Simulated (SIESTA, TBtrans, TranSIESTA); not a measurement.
## Green-function transport: 3 layers of CaO(001) between Nb(100) leads (relaxed at zero bias, lead layers held)

Aim: how much does the transmission of 3 layers of CaO(001) between Nb(100) leads (relaxed at zero bias, lead layers held) hang on the level of theory, and what does each level cost? The current runs along the third cell vector; the first and last atoms are layers of the leads.

Calculated with SIESTA 5.4.2, TranSIESTA 5.4.2 and TBtrans 5.4.2; PBE, numerical atomic orbitals (DZP), PseudoDojo norm-conserving files converted to PSML; other levels are named step by step, in the first sound run; inputs show where later runs differ.

**1. Starting point**

The cell holds 19 atoms: 13 Nb, 3 O and 3 Ca. Cell: a = 3.320 Å, b = 3.320 Å, c = 29.200 Å, α = 90.0°, β = 90.0°, γ = 90.0°. Regions: left electrode layer, 4 atoms (4 Nb); scattering region, 11 atoms (5 Nb, 3 O and 3 Ca); right electrode layer, 4 atoms (4 Nb). The structure's axis is c.

**2. Relaxation with the leads held**

The cell was put together by a script, and a conductance hangs on how the channel binds, so the channel relaxes first, in a cell of fixed length. The input lists the atoms that are held; the electrode layers are among them, since they must match the electrode run.

RELAX.fdf

```
SystemLabel RELAX
NumberOfAtoms 19
NumberOfSpecies 3
%block ChemicalSpeciesLabel
  1 41 Nb
  2 8 O
  3 20 Ca
%endblock ChemicalSpeciesLabel
LatticeConstant 1.0 Ang
%block LatticeVectors
  3.320000 0.000000 0.000000
  0.000000 3.320000 0.000000
  0.000000 0.000000 29.200000
%endblock LatticeVectors
AtomicCoordinatesFormat Ang
%block AtomicCoordinatesAndAtomicSpecies
  0.000000 0.000000 0.830000 1
  1.660000 1.660000 2.490000 1
  0.000000 0.000000 4.150000 1
  1.660000 1.660000 5.810000 1
  0.000000 0.000000 7.470000 1
  1.660000 1.660000 9.130000 1
  1.660000 1.660000 11.330000 2
  0.000000 0.000000 11.330000 3
  0.000000 0.000000 13.770000 2
  1.660000 1.660000 13.770000 3
  1.660000 1.660000 16.210000 2
  0.000000 0.000000 16.210000 3
  1.660000 1.660000 18.410000 1
  0.000000 0.000000 20.070000 1
  1.660000 1.660000 21.730000 1
  0.000000 0.000000 23.390000 1
  1.660000 1.660000 25.050000 1
  0.000000 0.000000 26.710000 1
  1.660000 1.660000 28.370000 1
%endblock AtomicCoordinatesAndAtomicSpecies
XC.Functional GGA
XC.Authors PBE
PAO.BasisSize DZP
PAO.EnergyShift 0.01 Ry
PAO.SplitNorm 0.15
Mesh.Cutoff 250 Ry
ElectronicTemperature 800 K
Spin non-polarized
MaxSCFIterations 70
SCF.MustConverge true
SCF.DM.Tolerance 0.001
SCF.H.Tolerance 0.01 eV
SCF.Mixer.Method Pulay
SCF.Mixer.Weight 0.05
SCF.Mixer.History 10
WriteMullikenPop 1
%block kgrid.MonkhorstPack
  6 0 0 0.0
  0 6 0 0.0
  0 0 2 0.0
%endblock kgrid.MonkhorstPack
Diag.ParallelOverK true
MD.TypeOfRun Broyden
MD.Steps 16
MD.MaxForceTol 0.08 eV/Ang
MD.MaxDispl 0.15 Ang
Geometry.Must.Converge false
WriteForces true
WriteMDXmol true
%block Geometry.Constraints
  atom [1 -- 4]
  atom [16 -- 19]
%endblock Geometry.Constraints
```

Run with:

```sh
OMP_NUM_THREADS=1 mpirun -n 4 siesta RELAX.fdf > relax.out
```

Output:

```text
[set-up: chosen lines alone; mixer, timer, moment and ruler lines and repeats of a warning are left out throughout]
                           *  WELCOME TO SIESTA  *
reinit: Reading from file RELAX.fdf
reinit: System Label: RELAX
Semicore shell(s) with  8 electrons included in the valence for Nb
Semicore shell(s) with  8 electrons included in the valence for Ca
%block PAO.Basis                 # Define Basis set
# WARNING: This information might be incomplete!
Nb                    5                    # Species label, number of l-shells
 n=4   0   1                         # n, l, Nzeta
   3.051
   1.000
 n=5   0   2                         # n, l, Nzeta
   7.969      5.996
   1.000      1.000
 n=4   1   1                         # n, l, Nzeta
   3.497
   1.000
 n=5   1   1                         # n, l, Nzeta
   7.969
   1.000
 n=4   2   2                         # n, l, Nzeta
   6.142      4.248
   1.000      1.000
O                     2                    # Species label, number of l-shells
 n=2   0   2                         # n, l, Nzeta
   3.532      2.299
   1.000      1.000
 n=2   1   2 P   1                   # n, l, Nzeta, Polarization, NzetaPol
   4.300      2.782
   1.000      1.000
Ca                    4                    # Species label, number of l-shells
 n=3   0   1                         # n, l, Nzeta
   3.189
   1.000
 n=4   0   2                         # n, l, Nzeta
   8.412      6.393
   1.000      1.000
 n=3   1   1                         # n, l, Nzeta
   3.626
   1.000
 n=4   1   1                         # n, l, Nzeta
   8.412
   1.000
%endblock PAO.Basis
siesta: System type = bulk
initatomlists: Number of atoms, orbitals, and projectors:     19   313   327
redata: Spin configuration                          = none
redata: Mesh Cutoff                                 =   250.0000 Ry
redata: Max. number of SCF Iter                     =       70
Total number of electrons:   217.000000
siesta: k-grid: Number of k-points = 46
  [ 1 -- 4 ]
  [ 16 -- 19 ]
                        Begin Broyden opt. move =      0
Attempting to read DM from file... Failed...
InitMesh: MESH = 32 x 32 x 288 = 294912
InitMesh: Mesh cutoff (required, used) =   250.000   256.759 Ry
[...]
iscf     Eharris(eV)        E_KS(eV)     FreeEng(eV)     dDmax    Ef(eV) dHmax(eV)
   scf:    1   -26334.216918   -26488.969204   -26489.198663  1.501332 -3.045570 32.527701
   scf:    2   -22169.045792   -25174.498921   -25174.755311  1.793179 -2.781246280.091455
   scf:    3   -26677.078034   -26511.759276   -26512.078349  1.486670 -3.092780 24.987769
   scf:    4   -26496.387964   -26505.837542   -26506.172014  0.081797 -3.216854 35.979642
   scf:    5   -26537.163068   -26524.886197   -26525.219227  0.123415 -3.487000 15.636463
   scf:    6   -26529.008249   -26529.894903   -26530.200964  0.166437 -3.637154 10.516106
   scf:    7   -26530.116203   -26530.873269   -26531.169270  0.071912 -3.699034  8.774076
   scf:    8   -26534.882251   -26533.393819   -26533.693264  0.081182 -3.853368  5.438650
   scf:    9   -26526.762801   -26531.148444   -26531.428220  0.075553 -3.850315 11.733270
   scf:   10   -26507.393836   -26521.387136   -26521.641928  0.120158 -3.844365 23.448110
   scf:   11   -26537.290808   -26534.374450   -26534.668164  0.133092 -3.868450  2.913154
   scf:   12   -26533.715112   -26534.427913   -26534.729013  0.039931 -3.875231  3.124691
[... 139 or more further cycles, with the geometry moves between them ...]
   scf:    6   -26539.436933   -26533.603443   -26533.858529  0.045807 -4.107282 10.167414
   scf:    7   -26533.473615   -26533.538888   -26533.793818  0.001265 -4.107478 10.395014
   scf:    8   -26535.633342   -26535.130608   -26535.393171  0.041092 -4.103031  1.980353
   scf:    9   -26534.735228   -26534.962323   -26535.222818  0.010854 -4.106066  3.925819
   scf:   10   -26535.258479   -26535.141368   -26535.403766  0.010090 -4.107968  1.881913
   scf:   11   -26535.068645   -26535.109276   -26535.370582  0.006837 -4.113349  2.516913
   scf:   12   -26535.147023   -26535.196342   -26535.460310  0.014015 -4.117646  0.527330
   scf:   13   -26535.189597   -26535.199122   -26535.462463  0.004420 -4.117109  0.406041
   scf:   14   -26535.201601   -26535.200821   -26535.464411  0.001926 -4.116782  0.145018
   scf:   15   -26535.200122   -26535.200812   -26535.464617  0.001473 -4.116582  0.078559
   scf:   16   -26535.201066   -26535.200994   -26535.464703  0.000600 -4.116770  0.010094
   scf:   17   -26535.200980   -26535.200987   -26535.464704  0.000057 -4.116822  0.004360
SCF Convergence by DM+H criterion
max |DM_out - DM_in|         :     0.0000569002
max |H_out - H_in|      (eV) :     0.0043599021
SCF cycle converged after 17 iterations
[...]
siesta: E_KS(eV) =           -26535.2010
[...]
Max    0.048987    constrained
[...]
outcoor: Relaxed atomic coordinates (Ang):
[...]
siesta: Final energy (eV):
siesta:  Band Struct. =   -5697.565199
siesta:       Kinetic =    8398.037123
siesta:       Hartree =    5251.011585
siesta:         Edftu =       0.000000
siesta:       Eso     =       0.000000
siesta:    Ext. field =       0.000000
siesta:         Exch. =   -5176.431770
siesta:         Corr. =    -384.965180
siesta:     Bulk bias =       0.000000
siesta:   Exch.-corr. =   -5561.396950
siesta:  Ion-electron =  -20152.203149
siesta:       Ion-ion =  -14470.649596
siesta:       Ekinion =       0.000000
siesta: D3 dispersion =       0.000000
siesta:         Total =  -26535.200987
siesta:         Fermi =      -4.116822
siesta: Atomic forces (eV/Ang):
siesta:      1    0.000000   -0.000000   -0.144237
siesta:      2   -0.000000   -0.000000    0.286551
siesta:      3   -0.000000    0.000000   -0.409403
siesta:      4    0.000000   -0.000000   -0.201354
siesta:      5   -0.000000    0.000000    0.020623
siesta:      6   -0.000000    0.000000   -0.033905
siesta:      7   -0.000000   -0.000001    0.015597
siesta:      8   -0.000000    0.000001    0.011139
siesta:      9    0.000000   -0.000001   -0.025444
siesta:     10   -0.000000    0.000000    0.014882
siesta:     11   -0.000000    0.000000    0.003394
siesta:     12    0.000000   -0.000000    0.021780
siesta:     13   -0.000000    0.000000    0.048987
siesta:     14    0.000000   -0.000001   -0.004081
siesta:     15   -0.000000    0.000000    0.007836
siesta:     16    0.000000   -0.000000    0.495719
siesta:     17   -0.000000    0.000000   -0.261201
siesta:     18   -0.000000    0.000000    0.166307
siesta:     19   -0.000000   -0.000000   -0.012060
siesta: ----------------------------------------
siesta:    Tot   -0.000001    0.000000    0.001130
[...]
WARNING: BASIS_ENTHALPY and BASIS_HARRIS_ENTHALPY files are deprecated. They will be removed in future releases.
[...]
Mulliken Atomic Populations:
Atom #   charge [q] valence [e]  Species
     1    -0.001383   13.001383  Nb
     2     0.003981   12.996019  Nb
     3    -0.008345   13.008345  Nb
     4     0.002352   12.997648  Nb
     5    -0.029224   13.029224  Nb
     6    -0.131427   13.131427  Nb
     7    -0.913281    6.913281  O
     8     1.035080    8.964920  Ca
     9    -1.013639    7.013639  O
    10     1.093567    8.906433  Ca
    11    -0.912864    6.912864  O
    12     1.034999    8.965001  Ca
    13    -0.129954   13.129954  Nb
    14    -0.029311   13.029311  Nb
    15     0.003119   12.996881  Nb
    16    -0.010187   13.010187  Nb
    17     0.005826   12.994174  Nb
    18    -0.002382   13.002382  Nb
    19     0.003072   12.996928  Nb
--------------------
 Total     0.000000
[...]
Job completed
Job completed
```

It took 7.7 min on 4 MPI ranks of Arm Neoverse V1, shared host; peak memory 1.1 GiB.

Step by step:

| step | energy less that of the first step (eV) |
| --- | --- |
| 1 | 0.0000 |
| 2 | -0.2773 |
| 3 | -0.4738 |
| 4 | -0.5171 |
| 5 | -0.5312 |
| 6 | -0.5619 |
| 7 | -0.5683 |
| 8 | -0.5699 |

The atoms that moved most (Å):

| atom | dx | dy | dz | length |
| --- | --- | --- | --- | --- |
| Nb13 | 0.000 | 0.000 | 0.220 | 0.220 |
| Nb6 | 0.000 | 0.000 | -0.216 | 0.216 |
| Ca8 | 0.000 | 0.000 | -0.105 | 0.105 |
| Ca12 | 0.000 | 0.000 | 0.100 | 0.100 |
| O7 | 0.000 | 0.000 | -0.059 | 0.059 |
| O11 | 0.000 | 0.000 | 0.054 | 0.054 |
| Nb15 | 0.000 | 0.000 | 0.019 | 0.019 |

Final coordinates:

```xyz
19
Lattice="3.3200 0.0000 0.0000 0.0000 3.3200 0.0000 0.0000 0.0000 29.2000" Properties=species:S:1:pos:R:3 pbc="T T T"
Nb    0.0000    0.0000    0.8300
Nb    1.6600    1.6600    2.4900
Nb    0.0000    0.0000    4.1500
Nb    1.6600    1.6600    5.8100
Nb    0.0000    0.0000    7.4737
Nb    1.6600    1.6600    8.9144
O     1.6600    1.6600   11.2714
Ca    0.0000    0.0000   11.2246
O     0.0000    0.0000   13.7711
Ca    1.6600    1.6600   13.7681
O     1.6600    1.6600   16.2637
Ca    0.0000    0.0000   16.3099
Nb    1.6600    1.6600   18.6299
Nb    0.0000    0.0000   20.0732
Nb    1.6600    1.6600   21.7491
Nb    0.0000    0.0000   23.3900
Nb    1.6600    1.6600   25.0500
Nb    0.0000    0.0000   26.7100
Nb    1.6600    1.6600   28.3700
```

This step gave:

```
free energy                            : -26535.4647 eV
Fermi energy                           : -4.117 eV
orbitals                               : 313
largest force component on a free atom : 0.04899 eV/Å
geometry steps                         : 9
```

The path lists 8 of the run's 9 geometries; the energy of the last one is missing from the table. From the first geometry to the last the energy changes by -0.572 eV.

**3. One principal layer of the lead**

This step: PBE, numerical atomic orbitals (DZP), PseudoDojo norm-conserving files converted to PSML; periodic bulk run (SIESTA 5.4.2).

System of this step: principal layer of the lead. The structure is cubic, space group Im-3m (No. 229). The conventional cell has a = 3.320 Å, b = 3.320 Å, c = 3.320 Å, α = 90.00°, β = 90.00°, γ = 90.00°. Nearest to Nb lie 8 Nb at 2.88 Å.

First the electrode alone: a periodic run of one principal layer, saved for the self-energies. Its Fermi level is the reference for all that follows.

ELEC.fdf

```
SystemLabel ELEC
NumberOfAtoms 4
NumberOfSpecies 3
%block ChemicalSpeciesLabel
  1 41 Nb
  2 8 O
  3 20 Ca
%endblock ChemicalSpeciesLabel
LatticeConstant 1.0 Ang
%block LatticeVectors
  3.320000 0.000000 0.000000
  0.000000 3.320000 0.000000
  0.000000 0.000000 6.640000
%endblock LatticeVectors
AtomicCoordinatesFormat Ang
%block AtomicCoordinatesAndAtomicSpecies
  0.000000 0.000000 0.830000 1
  1.660000 1.660000 2.490000 1
  0.000000 0.000000 4.150000 1
  1.660000 1.660000 5.810000 1
%endblock AtomicCoordinatesAndAtomicSpecies
XC.Functional GGA
XC.Authors PBE
PAO.BasisSize DZP
PAO.EnergyShift 0.01 Ry
PAO.SplitNorm 0.15
Mesh.Cutoff 300 Ry
ElectronicTemperature 300 K
Spin non-polarized
MaxSCFIterations 200
SCF.MustConverge true
SCF.DM.Tolerance 0.0001
SCF.H.Tolerance 0.001 eV
SCF.Mixer.Method Pulay
SCF.Mixer.Weight 0.05
SCF.Mixer.History 10
WriteMullikenPop 1
%block kgrid.MonkhorstPack
  8 0 0 0.0
  0 8 0 0.0
  0 0 14 0.0
%endblock kgrid.MonkhorstPack
Diag.ParallelOverK true
TS.HS.Save true
TS.DE.Save true
```

Run with:

```sh
OMP_NUM_THREADS=1 mpirun -n 4 siesta ELEC.fdf > dzp.lead.out
```

Output:

```text
[set-up: chosen lines alone; mixer, timer, moment and ruler lines and repeats of a warning are left out throughout]
                           *  WELCOME TO SIESTA  *
reinit: Reading from file ELEC.fdf
reinit: System Label: ELEC
Semicore shell(s) with  8 electrons included in the valence for Nb
Semicore shell(s) with  8 electrons included in the valence for Ca
%block PAO.Basis                 # Define Basis set
# WARNING: This information might be incomplete!
Nb                    5                    # Species label, number of l-shells
 n=4   0   1                         # n, l, Nzeta
   3.051
   1.000
 n=5   0   2                         # n, l, Nzeta
   7.969      5.996
   1.000      1.000
 n=4   1   1                         # n, l, Nzeta
   3.497
   1.000
 n=5   1   1                         # n, l, Nzeta
   7.969
   1.000
 n=4   2   2                         # n, l, Nzeta
   6.142      4.248
   1.000      1.000
O                     2                    # Species label, number of l-shells
 n=2   0   2                         # n, l, Nzeta
   3.532      2.299
   1.000      1.000
 n=2   1   2 P   1                   # n, l, Nzeta, Polarization, NzetaPol
   4.300      2.782
   1.000      1.000
Ca                    4                    # Species label, number of l-shells
 n=3   0   1                         # n, l, Nzeta
   3.189
   1.000
 n=4   0   2                         # n, l, Nzeta
   8.412      6.393
   1.000      1.000
 n=3   1   1                         # n, l, Nzeta
   3.626
   1.000
 n=4   1   1                         # n, l, Nzeta
   8.412
   1.000
%endblock PAO.Basis
siesta: System type = bulk
initatomlists: Number of atoms, orbitals, and projectors:      4    76    72
redata: Spin configuration                          = none
redata: Mesh Cutoff                                 =   300.0000 Ry
redata: Max. number of SCF Iter                     =      200
Total number of electrons:    52.000000
siesta: k-grid: Number of k-points = 488
Attempting to read DM from file... Failed...
InitMesh: MESH = 36 x 36 x 72 = 93312
InitMesh: Mesh cutoff (required, used) =   300.000   324.961 Ry
[...]
iscf     Eharris(eV)        E_KS(eV)     FreeEng(eV)     dDmax    Ef(eV) dHmax(eV)
   scf:    1    -6754.070639    -6773.081475    -6773.093481  0.526254 -3.114716  5.686285
   scf:    2    -6774.182425    -6773.636657    -6773.648415  0.037986 -3.201738  5.223705
   scf:    3    -6778.350774    -6776.643032    -6776.654713  0.345090 -4.168446  0.108841
   scf:    4    -6776.640636    -6776.643887    -6776.656097  0.016405 -4.121318  0.179171
   scf:    5    -6776.647323    -6776.646011    -6776.658096  0.006923 -4.192911  0.007949
   scf:    6    -6776.646003    -6776.646008    -6776.658097  0.000390 -4.187787  0.004258
   scf:    7    -6776.646025    -6776.646017    -6776.658099  0.000296 -4.189107  0.000331
mix: Pulay -- inversion failed, > SVD [rank/size] 3 / 6
   scf:    8    -6776.646017    -6776.646017    -6776.658099  0.000004 -4.189087  0.000284
SCF Convergence by DM+H criterion
max |DM_out - DM_in|         :     0.0000039908
max |H_out - H_in|      (eV) :     0.0002842321
SCF cycle converged after 8 iterations
[...]
siesta: E_KS(eV) =            -6776.6460
[...]
Max    0.000000    constrained
[...]
siesta: Final energy (eV):
siesta:  Band Struct. =   -1416.635031
siesta:       Kinetic =    1967.028169
siesta:       Hartree =     814.526539
siesta:         Edftu =       0.000000
siesta:       Eso     =       0.000000
siesta:    Ext. field =       0.000000
siesta:         Exch. =   -1319.480680
siesta:         Corr. =     -99.450600
siesta:     Bulk bias =       0.000000
siesta:   Exch.-corr. =   -1418.931280
siesta:  Ion-electron =   -3940.577686
siesta:       Ion-ion =   -4198.691760
siesta:       Ekinion =       0.000000
siesta: D3 dispersion =       0.000000
siesta:         Total =   -6776.646017
siesta:         Fermi =      -4.189087
[...]
WARNING: BASIS_ENTHALPY and BASIS_HARRIS_ENTHALPY files are deprecated. They will be removed in future releases.
[...]
Mulliken Atomic Populations:
Atom #   charge [q] valence [e]  Species
     1     0.000000   13.000000  Nb
     2    -0.000000   13.000000  Nb
     3     0.000000   13.000000  Nb
     4    -0.000000   13.000000  Nb
--------------------
 Total     0.000000
[...]
Job completed
Job completed
```

Wall time 14 s (4 MPI ranks); peak memory 0.77 GiB.

Numbers from this step:

| Property | Result |
| --- | --- |
| free energy | -6776.6581 eV |
| Fermi energy | -4.189 eV |
| orbitals | 76 |
| largest coupling past the next principal layer | 0 eV |

SIESTA lists orbital radii in bohr. The longest on the lead's atoms, 7.97 bohr, is 4.22 Å, so two such orbitals overlap up to 8.43 Å; the nearest atoms of layers two apart are 8.63 Å apart. The projectors of the pseudopotentials let the Hamiltonian reach a little farther than the overlap.

A principal layer may touch only the next one. The stored Hamiltonian has no element past the next layer.

[end of part 1 of 4]

[Logs are printed without paths, hosts, clocks, repeated set-up lines and the standing remarks that a program may print on its own settings, such as how far it seeks lower states.]

[Hosts, paths, dates, database ids (printed as entryN), source tags and the programs' standing remarks are cut or masked in the printed files.]

[The hand estimate by Mott's formula is printed only where it lies within 25 % of the full integral.]
